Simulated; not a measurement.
# Straining SiO2 (I-42d): density functionals against G0W0

Does the cheap functional get the change of gap under strain right for SiO2 (I-42d)?

Program: an electronic-structure code. Level of theory: a semilocal functional, HSE06 and G0W0, plane waves, PAW. Results are calculated unless marked as measured.

## (1) The starting structure

The structure is tetragonal, space group I-42d (No. 122). The conventional cell has a = 4.748 Å, b = 4.748 Å, c = 7.488 Å, α = 90.00°, β = 90.00°, γ = 90.00°. Nearest to Si lie 4 O at 1.62 Å. Nearest to O lie 2 Si at 1.62 Å. Farther neighbours and most contacts between anions are not listed.

The start is a cell from the Crystallography Open Database.

## (2) Unstrained: relaxing the ions

Gaps follow bond lengths, so the structure is brought to rest first.

This step: DFT, LDA, plane waves, PAW; PAW set soft_1.

Input file input.yaml:

```yaml
crystal:
  lattice:
    - [-2.37405, 2.37405, 3.744]
    - [2.37405, -2.37405, 3.744]
    - [2.37405, 2.37405, -3.744]
  atoms:
    - { symbol: Si, position: [0.0, 0.0, 0.0] }
    - { symbol: Si, position: [0.75, 0.25, 0.5] }
    - { symbol: O, position: [0.99838, 0.625, 0.87338] }
    - { symbol: O, position: [0.375, 0.24838, 0.37338] }
    - { symbol: O, position: [0.75162, 0.125, 0.12662] }
    - { symbol: O, position: [0.875, 0.00162, 0.62662] }
kpoints:
  mp_grid: { grid: [6, 6, 6] }
hamiltonian:
  xc: lda
  pseudopotentials: { kind: paw, paw: { folder: soft_1 }, xc_functional: pbe }
scf:
  occupations: { method: fermi_dirac, width: 0.02 }
relax:
  f_tol: 0.01
```

Started as:

```sh
$ dft run input.yaml --threads 3 --pin off --max-ram 92160MiB --backend cuda --events-out ev --progress --plain --runs-dir out --devices 1 --max-vram 13GiB
```

Numbers of over 12 decimals in the logs are rounded to 6 here.

What it wrote:

```text
GPUs: using 1 of 1 available (devices: 1).
Engine: dft, x86_64-unknown-linux-gnu
Pseudopotentials: kind: paw
Pseudopotential: Si, paw, valence charge 4, recommended cutoff 420 eV (normal), soft_1/Si.paw
Pseudopotential: O, paw, valence charge 6, recommended cutoff 420 eV (normal), soft_1/O.paw
Functional definition: SPW92
  exchange = slater_x
  correlation = pw_c
device memory: the entry about to start is reckoned to put 1.0 GiB on a device that reports 50.2 GiB free (of which the cap on the GPU budget leaves the run 13.0 GiB)
GPU FFT provider: cuFFT
GPU libraries: cuBLAS 13.8.2, cuFFT 12.4.0, cuSOLVER 12.3.4
Crystal: 6 atoms, lattice volume = 84.406 Å³
Basis set: ecut = 420 eV, 1637 PW (Γ)
Bands: 22, of which v1, the nominal top of the filled ones, is band 16 counted from 1 (15 counted from 0)
Symmetry: 8 space group operations
Space group: I-42d (ITA 122), of the structure as read, at distance tolerance 4.4e-5 Å
k-points: 30 of 216 (time reversal used)
Non-local potential: Si, projectors of the file, l = 0: 2, l = 1: 2, l = 2: 1
Non-local potential: O, projectors of the file, l = 0: 2, l = 1: 2, l = 2: 1
PAW form: soft (Blöchl's): semilocal exchange-correlation on the pseudo side does not see the compensation charge
PAW frozen core: Si, regenerated for the run's functional, and the local potential with it (the file was generated under x = pbe(κ = 0.804, μ = 0.219515), c = pbe(β = 0.066725))
PAW frozen core: O, regenerated for the run's functional, and the local potential with it (the file was generated under x = pbe(κ = 0.804, μ = 0.219515), c = pbe(β = 0.066725))
PAW one-centre angular grid: Si, 110 points (default); XC on 64 Gauss nodes
PAW one-centre angular grid: O, 110 points (default); XC on 64 Gauss nodes
Initial density: superposition of atomic densities (chi_scale 0.1, normalization cell, long waves kept (reshape's long-wave potential 0.00 eV rms))
Initial wavefunctions: pseudopotential atomic-orbital guess
GPU buffer pool allocated for 46656 grid points (all kernels)
GPU transforms: local potential and band sums: pruned to the plane-wave sphere, on 36×36×36
Functional: x = slater, c = lda
SCF iter   1: F=—  HF=-3448.426964 eV  |F-HF|=—  |Δ(HF+E_count)|=         —  Δρ=1.17e-1  dr2=1.04e1  ethr=3.10e-3  ⟨swp⟩=7.1  Hψ=3931  notcnv=0
preconditioner: auto → none  [insulator: Δε(μ)=7.286 eV  Ē_g=17.688 eV  σ=0.020 eV  W_gap=1.00  n_scr=14 (ndim 8)  ℏωp=22.9 eV  f_vac=0.102  D(μ)=0.00/eV (n_scr^D=0)  ε∞_Penn≈2.7]
SCF iter   2: F=—  HF=-3445.783845 eV  |F-HF|=—  |Δ(HF+E_count)|=    2.64e0  Δρ=6.35e-2  dr2=1.51e0  ethr=3.10e-3  ⟨swp⟩=3.7  Hψ=1956  notcnv=0  defer=60
SCF iter   3: F=—  HF=-3445.360406 eV  |F-HF|=—  |Δ(HF+E_count)|=   4.23e-1  Δρ=1.88e-2  dr2=1.34e-1  ethr=3.10e-3  ⟨swp⟩=2.0  Hψ=1361  notcnv=0  defer=60
SCF iter   4: F=—  HF=-3445.348415 eV  |F-HF|=—  |Δ(HF+E_count)|=   1.20e-2  Δρ=1.30e-3  dr2=6.14e-4  ethr=4.18e-4  ⟨swp⟩=2.7  Hψ=1092  notcnv=0  defer=60
SCF iter   5: F=—  HF=-3445.348789 eV  |F-HF|=—  |Δ(HF+E_count)|=   3.73e-4  Δρ=2.35e-4  dr2=1.27e-5  ethr=1.92e-6  ⟨swp⟩=2.3  Hψ=1067  notcnv=0  defer=60
SCF iter   6: F=-3445.348800 eV  HF=-3445.348800 eV  |F-HF|=3.26e-8  |Δ(HF+E_count)|=   1.18e-5  Δρ=2.61e-5  dr2=3.74e-7  ethr=7.81e-9  ⟨swp⟩=5.1  Hψ=2575  notcnv=0
SCF 1 converged in 6 iterations: F = -3445.348800 eV  dr2 = 3.74e-7
[...]
relax step   1: F+E_penalty+E_count = -3445.34880041 eV  Δ(F+E_penalty+E_count) = +0.000e0 eV  max|allowed force component| = 2.770e-1 eV/Å  Δτ_max = 0.0000 Å  (6 SCF iters, dr2 threshold 2.50e-6 eV, accepted)
[...]
relax step   2: F+E_penalty+E_count = -3445.35513919 eV  Δ(F+E_penalty+E_count) = -6.339e-3 eV  max|allowed force component| = 2.182e-1 eV/Å  Δτ_max = 0.0064 Å  (4 SCF iters, dr2 threshold 4.80e-6 eV, accepted)
[...]
relax step   4: F+E_penalty+E_count = -3445.36579334 eV  Δ(F+E_penalty+E_count) = -3.232e-5 eV  max|allowed force component| = 6.153e-4 eV/Å  Δτ_max = 0.0014 Å  (4 SCF iters, accepted)
SCF converged after 4 iterations
Free energy (F): -3445.365793 eV
Harris-Foulkes:  -3445.365793 eV  (|F-HF|=1.86e-9)
Internal energy: -3445.365793 eV  (E = F + TS)
E sigma→0 (E₀):  -3445.365793 eV
Fermi energy:    3.788935 eV
--- Per-component energies (eV) ---
  E_band       = -182.801444
  E_kinetic    = 774.032422
  E_local      = -2214.166328  (includes V_loc(G=0)·N_el)
  E_nonlocal   = 264.755890
  E_hartree    = 820.838258
  E_xc         = -395.377500
  E_vxc        = -460.630916  (∫ρ·V_xc dr)
  E_paw        = -1582.399855  (= ΣΔE_a)
  E_vpaw       = -188.474584  (= ΣTr[D̂ρ^β])
  E_aug_tail   = 0.003444  (compensation charges beyond the density's cutoff)
  E_ewald      = -1113.608472
  E_core_change = 0.556347  (= ΣΔE_core)
  E_smearing   = -0.000000  (= −TS)
  E_closure    = 0.000000  (closes the sum)
  Σ components = -3445.365793   (vs F -3445.365793, Δ=0.00e0)
--- Forces (eV/Å), atoms counted from 1 ---
  atom   1  Si     0.00000000    -0.00000000    -0.00000000
  atom   2  Si     0.00000000     0.00000000     0.00000000
  atom   3  O      0.00000000     0.00061527     0.00000000
  atom   4  O      0.00061527     0.00000000    -0.00000000
  atom   5  O     -0.00000000    -0.00061527     0.00000000
  atom   6  O     -0.00061527     0.00000000     0.00000000
  max |Σ_I F_I| component: 2.60e-17 eV/Å
--- Relaxed structure (4 steps of the walk, 4 accepted, 0 SCFs on fresh bases) ---
  F+E_penalty+E_count = -3445.36579334 eV   max|allowed force component| = 6.153e-4 eV/Å
  atoms:
    - { symbol: Si, position: [0, 0, 0] }
    - { symbol: Si, position: [0.750000, 0.25, 0.500000] }
    - { symbol: O, position: [0.991831, 0.625, 0.866831] }
    - { symbol: O, position: [0.375000, 0.241831, 0.366831] }
    - { symbol: O, position: [0.758169, 0.125000, 0.133169] }
    - { symbol: O, position: [0.875000, 0.00816892, 0.633169] }
```

It took 5.2 s on 1 × NVIDIA H100 80GB HBM3 (shared by 6 runs) with 3 threads of AMD EPYC 7R13 (Zen 3), shared host; peak memory 0.88 GiB; 3.9 s of CPU time.

The steps of the relaxation:

| step | energy less that of the first step (eV) | largest force component (eV/Å) |
| --- | --- | --- |
| 1 | 0.0000 | 0.2770 |
| 2 | -0.0063 | 0.2182 |
| 3 | -0.0170 | 0.0119 |
| 4 | -0.0170 | 0.0006 |

Forces are held to the 8 operations that the run works with; a distortion that breaks them can't arise in this run.

The atoms that moved most (Å):

| atom | dx | dy | dz | length |
| --- | --- | --- | --- | --- |
| O3 | 0.000 | -0.031 | 0.000 | 0.031 |
| O6 | 0.031 | 0.000 | 0.000 | 0.031 |
| O4 | -0.031 | 0.000 | 0.000 | 0.031 |
| O5 | 0.000 | 0.031 | 0.000 | 0.031 |

The relaxed structure:

```cif
data_structure
_symmetry_space_group_name_H-M 'P 1'
_symmetry_Int_Tables_number 1
_cell_length_a 5.0289
_cell_length_b 5.0289
_cell_length_c 5.0289
_cell_angle_alpha 123.661
_cell_angle_beta 123.661
_cell_angle_gamma 83.768
_cell_volume 84.41
loop_
_atom_site_label
_atom_site_type_symbol
_atom_site_fract_x
_atom_site_fract_y
_atom_site_fract_z
_atom_site_occupancy
Si1 Si 0.00000 0.00000 0.00000 1
Si2 Si 0.75000 0.25000 0.50000 1
O3 O 0.99183 0.62500 0.86683 1
O4 O 0.37500 0.24183 0.36683 1
O5 O 0.75817 0.12500 0.13317 1
O6 O 0.87500 0.00817 0.63317 1
```

## (3) Unstrained: LDA

Input file input.yaml:

```yaml
crystal:
  lattice:
    - [-2.37405, 2.37405, 3.744]
    - [2.37405, -2.37405, 3.744]
    - [2.37405, 2.37405, -3.744]
  atoms:
    - { symbol: Si, position: [0.0, 0.0, 0.0] }
    - { symbol: Si, position: [0.75, 0.25, 0.5] }
    - { symbol: O, position: [0.99183108, 0.625, 0.86683108] }
    - { symbol: O, position: [0.375, 0.24183108, 0.36683108] }
    - { symbol: O, position: [0.75816892, 0.125, 0.13316892] }
    - { symbol: O, position: [0.875, 0.00816892, 0.63316892] }
kpoints:
  mp_grid: { grid: [8, 8, 8] }
  band_path:
    path:
      - [0.0, 0.0, 0.0]
      - [0.0, 0.0, 0.5]
      - [0.25, 0.25, 0.25]
      - [0.0, 0.5, 0.0]
      - [0.5, 0.5, -0.5]
      - [0.35051897, 0.64948103, -0.35051897]
      - [-0.35051897, 0.35051897, 0.35051897]
      - [-0.20103795, 0.20103795, 0.5]
    npoints: 1
hamiltonian:
  xc: lda
  pseudopotentials: { kind: paw, paw: { folder: soft_1 }, xc_functional: pbe }
scf:
  occupations: { method: fermi_dirac, width: 0.02 }
  n_extra_bands: 6
output:
  eigenvalues: true
  forces: true
  stress: true
  write_density: true
  write_potential: true
  elf: true
  volumetric_format: npy
```

What it wrote:

```text
[...]
GPUs: using 1 of 1 available (devices: 1).
[...]
GPU FFT provider: cuFFT
GPU libraries: cuBLAS 13.8.2, cuFFT 12.4.0, cuSOLVER 12.3.4
Crystal: 6 atoms, lattice volume = 84.406 Å³
Basis set: ecut = 420 eV, 1637 PW (Γ)
Bands: 22, of which v1, the nominal top of the filled ones, is band 16 counted from 1 (15 counted from 0)
Symmetry: 8 space group operations
[...]
k-points: 59 of 512 (time reversal used)
[...]
GPU buffer pool allocated for 46656 grid points (all kernels)
[...]
SCF iter   1: F=—  HF=-3448.602480 eV  |F-HF|=—  |Δ(HF+E_count)|=         —  Δρ=1.19e-1  dr2=1.08e1  ethr=3.10e-3  ⟨swp⟩=7.1  Hψ=7765  notcnv=0
[...]
SCF iter   7: F=-3445.365797 eV  HF=-3445.365797 eV  |F-HF|=5.93e-10  |Δ(HF+E_count)|=   9.95e-8  Δρ=2.48e-6  dr2=2.07e-9  ethr=3.13e-10  ⟨swp⟩=18.0  Hψ=11799  notcnv=0
SCF 1 converged in 7 iterations: F = -3445.365797 eV  dr2 = 2.07e-9
[...]
NSCF: frozen V_eff on 8 k-points
SCF converged after 7 iterations
Free energy (F): -3445.365797 eV
[...]
Internal energy: -3445.365797 eV  (E = F + TS)
E sigma→0 (E₀):  -3445.365797 eV
Fermi energy:    3.797382 eV
[...]
--- Forces (eV/Å), atoms counted from 1 ---
  atom   1  Si     0.00000000    -0.00000000    -0.00000000
  atom   2  Si     0.00000000     0.00000000     0.00000000
  atom   3  O      0.00000000     0.00057634    -0.00000000
  atom   4  O      0.00057634     0.00000000     0.00000000
  atom   5  O     -0.00000000    -0.00057634     0.00000000
  atom   6  O     -0.00057634     0.00000000     0.00000000
  max |Σ_I F_I| component: 6.94e-18 eV/Å
--- Stress (GPa, compression-positive) ---
        1.028340       0.000000       0.000000
       -0.000000       1.028340       0.000000
       -0.000000       0.000000      -1.437682
  P = ⅓ Tr σ = 0.2063 GPa (2.063 kbar)
--- Band table (eV; the first three rows and the last of 59) ---
  k-point 0: bands = [... 12 lower, -0.5934, -0.1267, 0.8411, 0.8411, 6.7063, 9.3758, 11.8720, 11.8720, ... 2 higher]
  k-point 1: bands = [... 12 lower, -0.6059, -0.0486, 0.8042, 0.8108, 7.0722, 9.6274, 11.2907, 11.7386, ... 2 higher]
  k-point 2: bands = [... 12 lower, -0.5389, 0.0807, 0.7178, 0.7285, 7.9992, 10.2587, 10.8011, 11.2904, ... 2 higher]
  k-point 58: bands = [... 12 lower, -0.6892, -0.6892, 0.6974, 0.6974, 9.6490, 9.6490, 10.5313, 10.5313, ... 2 higher]
```

It took 7.4 s on 1 × NVIDIA H100 80GB HBM3 (shared by 6 runs) with 3 threads; peak memory 0.86 GiB.

Numbers from this step:

| Item | Value |
| --- | --- |
| pressure | 0.2063 GPa |
| gap | 5.865 eV |
| valence top at | Γ |
| conduction bottom at | Γ |
| least direct gap | 5.865 eV |

The gap is direct, at Γ.

## (4) Unstrained: G0W0

Now the one-shot GW correction: screening in the RPA, then the self-energy of the levels asked for. This step takes PAW set soft_1 files.

This step: G0W0 on LDA, plane waves, PAW; PAW set soft_1.

input.yaml, the sections that differ from step 3:

```yaml
kpoints:
  mp_grid: { grid: [4, 4, 4] }
scf:
  occupations: { method: fixed }
gw:
  n_empty_bands: 317
  ecut_chi: 140
  qp_bands: [v2, c2]
  qp_kpoints: band_edges
  screening: { model: contour_deformation }
# crystal, hamiltonian: as in step 3
# output: removed
```

What it wrote:

```text
GPUs: using 1 of 1 available (devices: 1).
[...]
GPU FFT provider: cuFFT
GPU libraries: cuBLAS 13.8.2, cuFFT 12.4.0, cuSOLVER 12.3.4
Crystal: 6 atoms, lattice volume = 84.406 Å³
Basis set: ecut = 420 eV, 1637 PW (Γ)
Bands: 22, of which v1, the nominal top of the filled ones, is band 16 counted from 1 (15 counted from 0)
Symmetry: 8 space group operations
[...]
k-points: 13 of 64 (time reversal used)
[...]
GPU buffer pool allocated for 46656 grid points (all kernels)
[...]
SCF iter   1: F=—  HF=-3448.603269 eV  |F-HF|=—  |Δ(HF+E_count)|=         —  Δρ=1.19e-1  dr2=1.07e1  ethr=3.10e-3  ⟨swp⟩=4.9  Hψ=1430  notcnv=0  defer=43
[...]
SCF iter   7: F=-3445.365632 eV  HF=-3445.365632 eV  |F-HF|=4.96e-10  |Δ(HF+E_count)|=   7.31e-8  Δρ=1.93e-6  dr2=1.46e-9  ethr=3.13e-10  ⟨swp⟩=11.8  Hψ=1502  notcnv=0
SCF 1 converged in 7 iterations: F = -3445.365632 eV  dr2 = 1.46e-9
[...]
NSCF: frozen V_eff on 13 k-points, pencils in batches of 32, up to order 88
[...]
G₀W₀ screening: q 1/13
[... further progress lines ...]
[...]
SCF converged after 7 iterations
Free energy (F): -3445.365632 eV
[...]
Internal energy: -3445.365632 eV  (E = F + TS)
E sigma→0 (E₀):  -3445.365632 eV
Fermi energy:    0.841074 eV
[...]
--- Band table (eV; the first three rows and the last of 13) ---
  k-point 0: bands = [... 12 lower, -0.5934, -0.1267, 0.8411, 0.8411, 6.7063, 9.3758, 11.8720, 11.8720, ... 2 higher]
  k-point 1: bands = [... 12 lower, -0.5389, 0.0807, 0.7178, 0.7285, 7.9992, 10.2587, 10.8011, 11.2904, ... 2 higher]
  k-point 2: bands = [... 12 lower, 0.0100, 0.0100, 0.5647, 0.5647, 10.0789, 10.0789, 10.9026, 10.9026, ... 2 higher]
  k-point 12: bands = [... 12 lower, -0.6892, -0.6892, 0.6974, 0.6974, 9.6490, 9.6490, 10.5313, 10.5313, ... 2 higher]
--- G₀W₀: contour deformation, 6 samples at zero and on the imaginary axis and 2 off it, 64 q-points, 317 empty bands' worth ---
  eigenvalues of the whole cell's RPA ε∞ on this k-mesh (on a slab, of 1 + 4πα/V) = 2.2146, 2.2146, 2.2734; static W/v taken at q = 0 is 0.447660
  bands read: the sum over 333 bands ends inside a degenerate multiplet in 4 slots, whose members it reads at an even weight; the widest, k=2: bands 333 to 334 (counted from 1) at 1/2 each
  gw.qp_kpoints: band_edges: 13 of 13 stored k-points solved, in 1 pass; an edge of the gap read off the rows below is read off those points alone
    ik  band        ε_KS         Σx   Σc(E_QP)       V_xc       Z   E_QP_lin       E_QP  E_QP is
     0    15      0.8411   -26.4023     4.0806   -20.5869  0.8041    -0.9195    -0.8937  root
     0    16      0.8411   -26.4023     4.0806   -20.5869  0.8041    -0.9195    -0.8937  root
     0    17      6.7063    -6.8246    -3.2757   -11.5722  0.8706     8.1892     8.1781  root
     0    18      9.3758    -5.4968    -3.8340   -11.1314  0.8647    11.1962    11.1765  root
     1    15      0.7178   -26.4403     4.0866   -20.6194  0.8037    -1.0424    -1.0165  root
     1    16      0.7285   -26.3921     4.1009   -20.5456  0.8037    -1.0435    -1.0171  root
     1    17      7.9992    -7.5585    -3.3322   -12.5046  0.8630     9.6276     9.6130  root
     1    18     10.2587    -5.9338    -4.0058   -11.8559  0.8589    12.1992    12.1750  root
[...]
12    15      0.6974   -26.4933     4.0914   -20.6733  0.8036    -1.0570    -1.0312  root
    12    16      0.6974   -26.4933     4.0914   -20.6733  0.8036    -1.0570    -1.0312  root
    12    17      9.6490    -7.0518    -3.4759   -12.2620  0.8584    11.4024    11.3833  root
    12    18      9.6490    -7.0518    -3.4759   -12.2620  0.8584    11.4024    11.3833  root
```

It took 21 s on 1 × NVIDIA H100 80GB HBM3 (shared by 6 runs) with 3 threads; peak memory 1.4 GiB; 33 s of CPU time.

Numbers from this step:

- bands summed: 333
- RPA ε∞ on this mesh (eigenvalues): 2.215, 2.215, 2.273
- plane waves in the screening matrix: 323
- q-points in the mesh: 64
- G0W0 gap on the mesh: 9.072 eV
- k of the valence top: 0, 0, 0
- k of the conduction bottom: 0, 0, 0
- starting gap on the mesh: 5.865 eV
- Z at the valence top: 0.8041
- Z at the conduction bottom: 0.8706
- least direct G0W0 gap on the computed points: 9.072 eV

The gap on the mesh goes from 5.87 eV to 9.07 eV, a correction of +3.21 eV. Between the two edge states, bare exchange in place of the xc potential would open the gap by 10.56 eV, and correlation takes back 7.36 eV.

## (5) Unstrained: HSE06

The screened hybrid is the usual rung above semilocal functionals: a quarter of exact exchange, cut off beyond a few ångström.

This step: DFT, HSE06, plane waves, PAW; PAW set soft_1.

Edit input.yaml of step 4 so:

```diff
@@ -14,12 +14,24 @@
   mp_grid: { grid: [4, 4, 4] }
+  band_path:
+    path:
+      - [0.0, 0.0, 0.0]
+      - [0.0, 0.0, 0.5]
+      - [0.25, 0.25, 0.25]
+      - [0.0, 0.5, 0.0]
+      - [0.5, 0.5, -0.5]
+      - [0.35051897, 0.64948103, -0.35051897]
+      - [-0.35051897, 0.35051897, 0.35051897]
+      - [-0.20103795, 0.20103795, 0.5]
+    npoints: 1
 hamiltonian:
-  xc: lda
-  pseudopotentials: { kind: paw, paw: { folder: soft_1 }, xc_functional: pbe }
+  xc: hse06
+  pseudopotentials: { kind: paw, paw: { folder: soft_1 } }
 scf:
   occupations: { method: fixed }
-gw:
-  n_empty_bands: 317
-  ecut_chi: 140
-  qp_bands: [v2, c2]
-  qp_kpoints: band_edges
-  screening: { model: contour_deformation }
+  n_extra_bands: 6
+output:
+  eigenvalues: true
+  write_density: true
+  write_potential: true
+  elf: true
+  volumetric_format: npy
```

What it wrote:

```text
[...]
GPUs: using 1 of 1 available (devices: 1).
[...]
davidson cushion auto → on  (no smearing: the cushion is to keep the highest requested band from converging to the state above it; pin scf.eigensolver.cushion to override)
[...]
GPU FFT provider: cuFFT
GPU libraries: cuBLAS 13.8.2, cuFFT 12.4.0, cuSOLVER 12.3.4
Crystal: 6 atoms, lattice volume = 84.406 Å³
Basis set: ecut = 420 eV, 1637 PW (Γ)
Bands: 22, of which v1, the nominal top of the filled ones, is band 16 counted from 1 (15 counted from 0)
Symmetry: 8 space group operations
[...]
k-points: 13 of 64 (time reversal used)
[...]
GPU buffer pool allocated for 46656 grid points (all kernels)
[...]
SCF iter   1: F=—  HF=-3551.535418 eV  |F-HF|=—  |Δ(HF+E_count)|=         —  Δρ=1.29e-1  dr2=1.25e1  ethr=1.00e-1  ⟨swp⟩=4.9  Hψ=1056  notcnv=0
[...]
hybrid SCF converged: 2 outer / 9 inner (+5 warm-up), last move |dexx| = 1.95e-7 eV, tail = 9.10e-8 eV
Stability not checked: this state was not tested for a lower state beside it, because the functional holds exact exchange (a hybrid, or Hartree-Fock), whose exchange loop this test does not read (fock_operator; see scf.lower_state_search)
Free energy (F): -3548.839277 eV
Frozen-core exchange: fock
[...]
Internal energy: -3548.839277 eV  (E = F + TS)
E sigma→0 (E₀):  -3548.839277 eV
Fermi energy:    -0.170009 eV
[...]
--- Band table (eV; the first three rows and the last of 13) ---
  k-point 0: bands = [... 12 lower, -1.6208, -1.2057, -0.1700, -0.1700, 7.7429, 10.5726, 13.2606, 13.2606, ... 2 higher]
  k-point 1: bands = [... 12 lower, -1.5838, -0.9610, -0.2968, -0.2904, 9.0795, 11.5071, 12.1151, 12.5792, ... 2 higher]
  k-point 2: bands = [... 12 lower, -1.0434, -1.0434, -0.4546, -0.4546, 11.2672, 11.2672, 12.2230, 12.2230, ... 2 higher]
  k-point 12: bands = [... 12 lower, -1.7933, -1.7933, -0.3192, -0.3192, 10.8086, 10.8086, 11.7824, 11.7824, ... 2 higher]
```

It took 23 s on 1 × NVIDIA H100 80GB HBM3 (shared by 6 runs) with 3 threads; peak memory 1.2 GiB; 29 s of CPU time.

This step gave:

```yaml
gap: 7.913 eV
valence_top_at: Γ
conduction_bottom_at: Γ
least_direct_gap: 7.913 eV
exact_exchange_fraction: 0.25
```

The gap stands +2.05 eV against LDA.

(Continued in part 2 of 4.)

[Paths, hosts, dates, memory and timing lines, banners, echoed tables and standing remarks are left out of the program output.]

[Logs are printed without paths, hosts, clocks, repeated set-up lines and the standing remarks that a program may print on its own settings, such as how far it seeks lower states.]

[Runs of the session that timed out or met a known fault of the program may be left out.]

[Cells called generated may have been cut or substituted from an entry of the Crystallography Open Database or the Materials Project.]

[Hosts, paths, dates, database ids (printed as entryN), source tags and the programs' standing remarks are cut or masked in the printed files.]
